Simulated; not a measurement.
**(SrO)3(MgS)1 [001] superlattice, started as rocksalt type: phonon inputs changed**

Aim: a phonon run on (SrO)3(MgS)1 [001] superlattice, started as rocksalt type at the usual settings, then tests of other inputs against it.

Calculated with an electronic-structure code; DFT PBEsol, scalar-relativistic, plane waves, PAW.

The structure was built from a prototype and need not be the compound's stable phase.

## 1. Starting point

It takes space group P4/mmm (No. 123, tetragonal). The conventional cell has a = 3.595 Å, b = 3.595 Å, c = 10.762 Å, α = 90.00°, β = 90.00°, γ = 90.00°. Mg has 4 S at 2.54 Å nearest. Nearest to O lie 5 Sr at 2.54 to 2.59 Å. Nearest to O lie 6 Sr at 2.54 Å. Nearest to S lie 4 Mg at 2.54 Å and 2 Sr at 2.84 Å. Nearest to Sr lie 5 O at 2.54 Å and 1 S at 2.84 Å. Nearest to Sr lie 6 O at 2.54 to 2.59 Å. Farther neighbours and most contacts between anions are not listed.

## 2. Modes at Γ

The cell comes from relaxations at this level that are not shown. The zone centre is the only wavevector solved here; it holds the modes that light can see, as far as symmetry allows. The response to a homogeneous field gives the Born charges and the dielectric tensor, and its change with displacement the Raman tensors.

File input.yaml:

```yaml
crystal:
  lattice:
    - [2.5420180968, 2.5420180968, 0.0]
    - [-2.5420180968, 2.5420180968, 0.0]
    - [0.0, 0.0, 10.7616019168]
  atoms:
    - { symbol: Mg, position: [0.5, 0.5, 0.75] }
    - { symbol: O, position: [0.5, 0.5, 0.0091390171] }
    - { symbol: O, position: [1.0, 0.0, 0.25] }
    - { symbol: O, position: [0.5, 0.5, 0.4908609829] }
    - { symbol: S, position: [1.0, 0.0, 0.75] }
    - { symbol: Sr, position: [0.0, 0.0, 0.0138986372] }
    - { symbol: Sr, position: [0.5, 0.5, 0.25] }
    - { symbol: Sr, position: [0.0, 0.0, 0.4861013628] }
kpoints:
  mp_grid: { grid: [8, 8, 2] }
hamiltonian:
  xc: pbesol
scf:
  occupations: { method: fixed }
output:
  eigenvalues: true
phonons:
  method: dfpt
  dielectric: true
  rigid_motions: translations
  raman: true
```

Started as:

```sh
$ dft run input.yaml --threads 8 --pin off --max-ram 14336MiB --backend cpu --events-out ev --progress --plain --runs-dir out
```

Numbers of over 12 decimals in the logs are rounded to 6 here.

Log:

```text
Engine: dft, x86_64-unknown-linux-gnu
Pseudopotentials: kind: paw
Pseudopotential: Mg, paw, valence charge 10, recommended cutoff 420 eV (normal), Mg.paw
Pseudopotential: O, paw, valence charge 6, recommended cutoff 420 eV (normal), O.paw
Pseudopotential: S, paw, valence charge 6, recommended cutoff 420 eV (normal), S.paw
Pseudopotential: Sr, paw, valence charge 10, recommended cutoff 420 eV (normal), Sr.paw
Functional definition: PBEsol
  exchange = pbesol_x
  correlation = pbesol_c
Crystal: 8 atoms, lattice volume = 139.080 Å³
Basis set: ecut = 420 eV, 2691 PW (Γ), exchange–correlation on 50×50×144 points (8 copies of the dense FFT grid, shifted against one another)
Bands: 40, of which v1, the nominal top of the filled ones, is band 32 counted from 1 (31 counted from 0)
Symmetry: 16 space group operations
k-points: 42 of 128 (irreducible under 2 space group operations, time reversal used)
Non-local potential: Mg, projectors of the file, l = 0: 3, l = 1: 2, l = 2: 1
Non-local potential: O, projectors of the file, l = 0: 2, l = 1: 2, l = 2: 1
Non-local potential: S, projectors of the file, l = 0: 2, l = 1: 2, l = 2: 2
Non-local potential: Sr, projectors of the file, l = 0: 3, l = 1: 2, l = 2: 2
PAW form: soft (Blöchl's): semilocal exchange-correlation on the pseudo side does not see the compensation charge
PAW frozen core: Mg, regenerated for the run's functional, and the local potential with it (the file was generated under x = pbe(κ = 0.804, μ = 0.219515), c = pbe(β = 0.066725))
PAW frozen core: O, regenerated for the run's functional, and the local potential with it (the file was generated under x = pbe(κ = 0.804, μ = 0.219515), c = pbe(β = 0.066725))
PAW frozen core: S, regenerated for the run's functional, and the local potential with it (the file was generated under x = pbe(κ = 0.804, μ = 0.219515), c = pbe(β = 0.066725))
PAW frozen core: Sr, regenerated for the run's functional, and the local potential with it (the file was generated under x = pbe(κ = 0.804, μ = 0.219515), c = pbe(β = 0.066725))
PAW one-centre angular grid: Mg, 110 points (default); XC on 64 Gauss nodes
PAW one-centre angular grid: O, 110 points (default); XC on 64 Gauss nodes
PAW one-centre angular grid: S, 110 points (default); XC on 64 Gauss nodes
PAW one-centre angular grid: Sr, 110 points (default); XC on 64 Gauss nodes
Initial density: superposition of atomic densities (neutral atoms: chi_scale 0, normalization atom), corrected by the library's trained network
Initial wavefunctions: pseudopotential atomic-orbital guess
Functional: x = pbesol(κ = 0.804, μ = 0.123457), c = pbesol(β = 0.046)
SCF iter   1: F=—  HF=-14967.727201 eV  |F-HF|=—  |Δ(HF+E_count)|=         —  Δρ=1.25e-2  dr2=2.08e-1  ethr=1.77e-3  ⟨swp⟩=5.9  Hψ=7427  notcnv=0  defer=196
preconditioner: auto → Resta (q_TF=auto, 2.397 Å⁻¹)  ε∞=3.6  [insulator: Δε(μ)=2.676 eV  Ē_g=13.751 eV  n_scr=28 (ndim 8)  ℏωp=22.3 eV  f_vac=0.000  ε∞_Penn≈3.6]
SCF iter   2: F=—  HF=-14967.687179 eV  |F-HF|=—  |Δ(HF+E_count)|=   4.00e-2  Δρ=5.50e-3  dr2=3.60e-2  ethr=3.26e-4  ⟨swp⟩=2.5  Hψ=2969  notcnv=0  defer=237
SCF iter   3: F=—  HF=-14967.679824 eV  |F-HF|=—  |Δ(HF+E_count)|=   7.35e-3  Δρ=1.18e-3  dr2=3.41e-3  ethr=5.62e-5  ⟨swp⟩=2.1  Hψ=2589  notcnv=0  defer=248
SCF iter   4: F=—  HF=-14967.679021 eV  |F-HF|=—  |Δ(HF+E_count)|=   8.03e-4  Δρ=4.97e-4  dr2=4.39e-4  ethr=5.33e-6  ⟨swp⟩=3.0  Hψ=2678  notcnv=0  defer=250
SCF iter   5: F=—  HF=-14967.678971 eV  |F-HF|=—  |Δ(HF+E_count)|=   5.00e-5  Δρ=3.48e-4  dr2=1.50e-4  ethr=6.86e-7  ⟨swp⟩=2.0  Hψ=2662  notcnv=0  defer=250
SCF iter   6: F=—  HF=-14967.678948 eV  |F-HF|=—  |Δ(HF+E_count)|=   2.28e-5  Δρ=5.43e-5  dr2=3.92e-6  ethr=2.34e-7  ⟨swp⟩=2.0  Hψ=2267  notcnv=0  defer=213
SCF iter   7: F=—  HF=-14967.678948 eV  |F-HF|=—  |Δ(HF+E_count)|=   5.60e-8  Δρ=1.19e-5  dr2=1.86e-7  ethr=6.13e-9  ⟨swp⟩=2.7  Hψ=2712  notcnv=0  defer=153
SCF iter   8: F=—  HF=-14967.678949 eV  |F-HF|=—  |Δ(HF+E_count)|=   1.18e-7  Δρ=2.25e-6  dr2=5.23e-9  ethr=2.90e-10  ⟨swp⟩=2.7  Hψ=2811  notcnv=0  defer=154
SCF iter   9: F=—  HF=-14967.678949 eV  |F-HF|=—  |Δ(HF+E_count)|=   3.28e-9  Δρ=3.78e-7  dr2=1.72e-10  ethr=8.17e-12  ⟨swp⟩=2.1  Hψ=2886  notcnv=0  defer=154
SCF iter  10: F=-14967.678949 eV  HF=-14967.678949 eV  |F-HF|=3.64e-12  |Δ(HF+E_count)|=  4.00e-11  Δρ=1.18e-7  dr2=1.74e-11  ethr=1.00e-12  ⟨swp⟩=17.8  Hψ=13893  notcnv=0
SCF 1 converged in 10 iterations: F = -14967.678949 eV  dr2 = 1.74e-11
  greatest PAW one-centre occupation: 1.000 electrons in one spin orbital (limit 2), on the Mg atom at site 0 (counted from 0), in its partial waves of l = 0
DFPT response loops at Γ: preconditioner auto → Resta (q_TF=auto, 2.397 Å⁻¹)  ε∞=4.7 (no band partly filled); β = 1.00, the filter's whole step (`scf.mixing.beta` (0.50) is not read by the response loops at its default; to damp them type it under 1.00, their step now; it binds the ground state too); Broyden in place of MSR1
── the response to a field inside a basis, on 12×12×4 k-points: an SCF that follows is theirs, and a resumed run solves both again ──
Bands: 33, of which v1, the nominal top of the filled ones, is band 32 counted from 1 (31 counted from 0)
k-points: 42 of 576
Initial density: handed on by an earlier stage of this run
Initial wavefunctions: pseudopotential atomic-orbital guess (no wavefunctions were taken with the density)
Eigensolver: Dense (42 Hₖ)
SCF iter   1: F=—  HF=-14967.576292 eV  |F-HF|=—  |Δ(HF+E_count)|=         —  Δρ=4.67e-4  dr2=8.15e-5  ethr=1.00e-1
preconditioner: auto → Resta (q_TF=auto, 2.397 Å⁻¹)  ε∞=4.3  [insulator: Δε(μ)=2.853 eV  Ē_g=12.246 eV  n_scr=28 (ndim 8)  ℏωp=22.3 eV  f_vac=0.000  ε∞_Penn≈4.3]
SCF iter   2: F=—  HF=-14967.576320 eV  |F-HF|=—  |Δ(HF+E_count)|=   2.73e-5  Δρ=2.35e-4  dr2=3.03e-5  ethr=1.27e-7
SCF iter   3: F=—  HF=-14967.576329 eV  |F-HF|=—  |Δ(HF+E_count)|=   9.50e-6  Δρ=1.23e-4  dr2=6.78e-6  ethr=4.73e-8
SCF iter   4: F=—  HF=-14967.576332 eV  |F-HF|=—  |Δ(HF+E_count)|=   2.63e-6  Δρ=1.28e-5  dr2=1.59e-7  ethr=1.06e-8
SCF iter   5: F=—  HF=-14967.576332 eV  |F-HF|=—  |Δ(HF+E_count)|=   6.95e-8  Δρ=1.05e-5  dr2=1.32e-7  ethr=2.48e-10
SCF iter   6: F=—  HF=-14967.576332 eV  |F-HF|=—  |Δ(HF+E_count)|=   1.63e-8  Δρ=1.27e-6  dr2=2.06e-9  ethr=2.06e-10
SCF iter   7: F=—  HF=-14967.576332 eV  |F-HF|=—  |Δ(HF+E_count)|=   1.83e-9  Δρ=3.30e-7  dr2=1.03e-10  ethr=3.22e-12
SCF iter   8: F=-14967.576332 eV  HF=-14967.576332 eV  |F-HF|=0.00e0  |Δ(HF+E_count)|=  1.16e-10  Δρ=3.79e-8  dr2=2.13e-12  ethr=1.00e-12
SCF 1 converged in 8 iterations: F = -14967.576332 eV  dr2 = 2.13e-12
[...]
ASR residual per site (eV/Å²): 1.48e-4 2.03e-5 8.34e-5 2.03e-5 8.64e-5 8.04e-5 1.18e-4 8.04e-5
  Γ frequencies (cm⁻¹): -201.10 0.00 0.00 0.00 78.00 78.00 89.72 89.72 115.20 115.20 138.71 160.97 229.29 229.29 239.62 244.46 244.46 248.35 248.35 288.40 288.40 295.35 333.20 364.80
  ε∞ (high-frequency dielectric tensor):
        4.288679     0.000000     0.000000
        0.000000     4.288679     0.000000
        0.000000     0.000000     4.316955
  softest optical mode at Γ: -201.10 cm⁻¹; the repairs (sum rule, projections) moved no ω² at Γ by more than (2.87 cm⁻¹)²
  Born effective charges Z* (e; rows j = field, columns β = displacement):
    site 0:
         2.45196   -0.00000    0.00000
         0.00000    2.45196    0.00000
         0.00000    0.00000    1.82507
    site 1:
        -2.53708    0.00000    0.00000
         0.00000   -2.53708    0.00000
        -0.00000   -0.00000   -2.44739
    site 2:
        -2.47466   -0.00000    0.00000
         0.00000   -2.47466    0.00000
         0.00000    0.00000   -2.63656
    site 3:
        -2.53708    0.00000    0.00000
         0.00000   -2.53708    0.00000
         0.00000    0.00000   -2.44739
    site 4:
        -2.31125    0.00000    0.00000
        -0.00000   -2.31125    0.00000
         0.00000    0.00000   -1.58521
    site 5:
         2.46355   -0.00000    0.00000
         0.00000    2.46355   -0.00000
        -0.00000   -0.00000    2.33243
    site 6:
         2.48100   -0.00000    0.00000
         0.00000    2.48100    0.00000
         0.00000    0.00000    2.62663
    site 7:
         2.46355   -0.00000    0.00000
         0.00000    2.46355    0.00000
         0.00000    0.00000    2.33243
  Z* charge neutrality: 1.827e-2 e pre-enforcement
  solved inside a basis spanned on kpoints, on 12×12×4 k-points: ε∞ is read to err by 2.2e-2, Z* by 1.4e-2 e (field_mesh: kpoints solves on kpoints); Z* is corrected for what the basis lacks
  Raman tensors (in the event stream and the table raman_tensors.tsv): an entry may err by 2.0e-1 Å², one of the second-order susceptibility by 7.7e-19 pm/V (basis, points and sum rule); their sum over the sites missed zero by 1.110e-16 Å² ahead of its enforcement
  optical modes at Γ without the LO–TO term, one row a degenerate level:
      ω (cm⁻¹)  modes    IR ((D/Å)²/amu)  static Raman (Å⁴/amu)  depolarisation
       -201.10      1            19.3425                 0.0000               —
         78.00      2             0.0000                 0.2469           0.750
         89.72      2             1.7348                 0.0000               —
        115.20      2             0.8159                 0.0000               —
        138.71      1             0.0000                 1.1425           0.623
        160.97      1             0.6945                 0.0000               —
        229.29      2            47.1539                 0.0000               —
        239.62      1            10.6391                 0.0000               —
        244.46      2             0.0000                 0.5178           0.750
        248.35      2            13.6824                 0.0000               —
        288.40      2            20.1375                 0.0000               —
        295.35      1             1.9283                 0.0000               —
        333.20      1             0.0000                38.9824           0.249
        364.80      1             4.3457                 0.0000               —
  optical modes at Γ + LO–TO along q̂ = [1.0000, 0.0000, 0.0000]:
      ω (cm⁻¹)  modes    IR ((D/Å)²/amu)  static Raman (Å⁴/amu)  depolarisation
       -201.10      1            19.3425                 0.0000               —
         78.00      2             0.0000                 0.2469           0.750
         89.72      1             0.8674                 0.0000               —
         93.74      1             0.0481                 0.0000               —
        115.20      1             0.4079                 0.0000               —
        116.92      1             0.0302                 0.0000               —
        138.71      1             0.0000                 1.1425           0.623
        160.97      1             0.6945                 0.0000               —
        229.29      1            23.5770                 0.0000               —
        239.62      1            10.6391                 0.0000               —
        243.46      1             0.0453                 0.0000               —
        244.46      2             0.0000                 0.5178           0.750
        248.35      1             6.8412                 0.0000               —
        274.41      1             0.3188                 0.0000               —
        288.40      1            10.0687                 0.0000               —
        295.35      1             1.9283                 0.0000               —
        333.20      1             0.0000                38.9824           0.249
        364.80      1             4.3457                 0.0000               —
        459.40      1            41.3199                 0.0000               —
  optical modes at Γ + LO–TO along q̂ = [0.0000, 1.0000, 0.0000]:
      ω (cm⁻¹)  modes    IR ((D/Å)²/amu)  static Raman (Å⁴/amu)  depolarisation
       -201.10      1            19.3425                 0.0000               —
         78.00      2             0.0000                 0.2469           0.750
         89.72      1             0.8674                 0.0000               —
         93.74      1             0.0481                 0.0000               —
        115.20      1             0.4079                 0.0000               —
        116.92      1             0.0302                 0.0000               —
        138.71      1             0.0000                 1.1425           0.623
        160.97      1             0.6945                 0.0000               —
        229.29      1            23.5770                 0.0000               —
        239.62      1            10.6391                 0.0000               —
        243.46      1             0.0453                 0.0000               —
        244.46      2             0.0000                 0.5178           0.750
        248.35      1             6.8412                 0.0000               —
        274.41      1             0.3188                 0.0000               —
        288.40      1            10.0687                 0.0000               —
        295.35      1             1.9283                 0.0000               —
        333.20      1             0.0000                38.9824           0.249
        364.80      1             4.3457                 0.0000               —
        459.40      1            41.3199                 0.0000               —
  optical modes at Γ + LO–TO along q̂ = [0.0000, 0.0000, 1.0000]:
      ω (cm⁻¹)  modes    IR ((D/Å)²/amu)  static Raman (Å⁴/amu)  depolarisation
        -63.25      1             4.2548                 0.0000               —
         78.00      2             0.0000                 0.2469           0.750
         89.72      2             1.7348                 0.0000               —
        115.20      2             0.8159                 0.0000               —
        138.71      1             0.0000                 1.1425           0.623
        165.95      1             0.2841                 0.0000               —
        229.29      2            47.1539                 0.0000               —
        244.46      2             0.0000                 0.5178           0.750
        248.35      2            13.6824                 0.0000               —
        283.26      1             1.2587                 0.0000               —
        288.40      2            20.1375                 0.0000               —
        327.45      1             4.7724                 0.0000               —
        333.20      1             0.0000                38.9824           0.249
        428.32      1            26.3801                 0.0000               —
[key lines of the parts left out:]
SCF converged after 10 iterations
Free energy (F): -14967.678949 eV
Fermi energy:    7.399081 eV
```

Run time: 2.9 min. Hardware: 8 threads of Intel Xeon Platinum 8559C (Emerald Rapids), shared host; peak memory 3 GiB; 20 min of CPU time.

A gap read on the k-mesh alone can miss the band edges.

This step gave:

- gap on the k-mesh: 2.733 eV
- volume per atom: 17.38 Å³
- sum-rule residual before enforcement: 1.48e-4 eV/Å²
- miss of the charge sum rule: 0.01827 e
- estimated error of the dielectric tensor: 0.02151
- estimated error of the Born charges: 0.01427 e
- point group: 4/mmm
- highest optical mode at the zone centre (no LO-TO term): 364.8 cm⁻¹
- lowest optical zone-centre mode: -201.1 cm⁻¹
- mean high-frequency dielectric constant: 4.298
- largest Born charge (third of the trace): 2.530 e
- top of the zone-centre spectrum with the field: 459.4 cm⁻¹

Without the LO-TO term. Patterns of degenerate modes are one choice out of their space. Modes at Γ, with each element's share of the kinetic energy (negative means imaginary):

```tsv
mode	frequency (cm⁻¹)	symmetry	Mg %	O %	S %	Sr %
1	-201.1	A2u	63	37	0	0
2	0.0	acoustic	7	13	9	72
3	0.0	acoustic	7	13	9	72
4	0.0	acoustic	7	13	9	72
5	78.0	Eg	0	7	0	93
6	78.0	Eg	0	7	0	93
7	89.7	Eu	28	3	45	24
8	89.7	Eu	28	3	45	24
9	115.2	Eu	3	5	6	87
10	115.2	Eu	3	5	6	87
11	138.7	A1g	0	22	0	78
12	161.0	A2u	4	6	8	83
13	229.3	Eu	0	87	1	12
14	229.3	Eu	0	87	1	12
15	239.6	A2u	22	40	4	34
16	244.5	Eg	0	93	0	7
17	244.5	Eg	0	93	0	7
18	248.3	Eu	0	92	2	6
19	248.3	Eu	0	92	2	6
20	288.4	Eu	62	0	37	0
21	288.4	Eu	62	0	37	0
22	295.4	A2u	3	26	66	5
23	333.2	A1g	0	78	0	22
24	364.8	A2u	2	78	14	7
```

Displacements in mode 1 (-201.1 cm⁻¹), the largest set to 1:
```
Mg1  0.00  0.00  1.00
O2   0.00  0.00 -0.65
O3   0.00  0.00 -0.24
O4   0.00  0.00 -0.65
S5   0.00  0.00 -0.03
Sr6  0.00  0.00 -0.01
Sr7  0.00  0.00  0.04
Sr8  0.00  0.00 -0.01
```

Displacements in mode 24 (364.8 cm⁻¹), the largest set to 1:
```
Mg1  0.00  0.00  0.12
O2   0.00  0.00 -0.04
O3   0.00  0.00  1.00
O4   0.00  0.00 -0.04
S5   0.00  0.00 -0.30
Sr6  0.00  0.00  0.02
Sr7  0.00  0.00 -0.12
Sr8  0.00  0.00  0.02
```

Before it was imposed, the acoustic sum rule was missed by 1.5e-4 eV/Å² and the charge sum rule by 0.018 e. Small misses are needed for a sound result but don't prove that mesh and cutoff are converged. The lowest optical mode is imaginary, 201.1i cm⁻¹, so the energy falls along it.

The log warns of the k mesh: “the force constants stand on the 8×8×2 k-mesh, whose period is 12.65 times the interband length at k = (0.0000, 0.0000, 0.0000), direct gap 3.007 eV, under 14: take them and everything formed from them as unconverged”.

[end of part 1 of 2]

[Logs are printed without paths, hosts, clocks, repeated set-up lines and the standing remarks that a program may print on its own settings, such as how far it seeks lower states.]

[Hosts, paths, dates, database ids (printed as entryN), source tags and the programs' standing remarks are cut or masked in the printed files.]
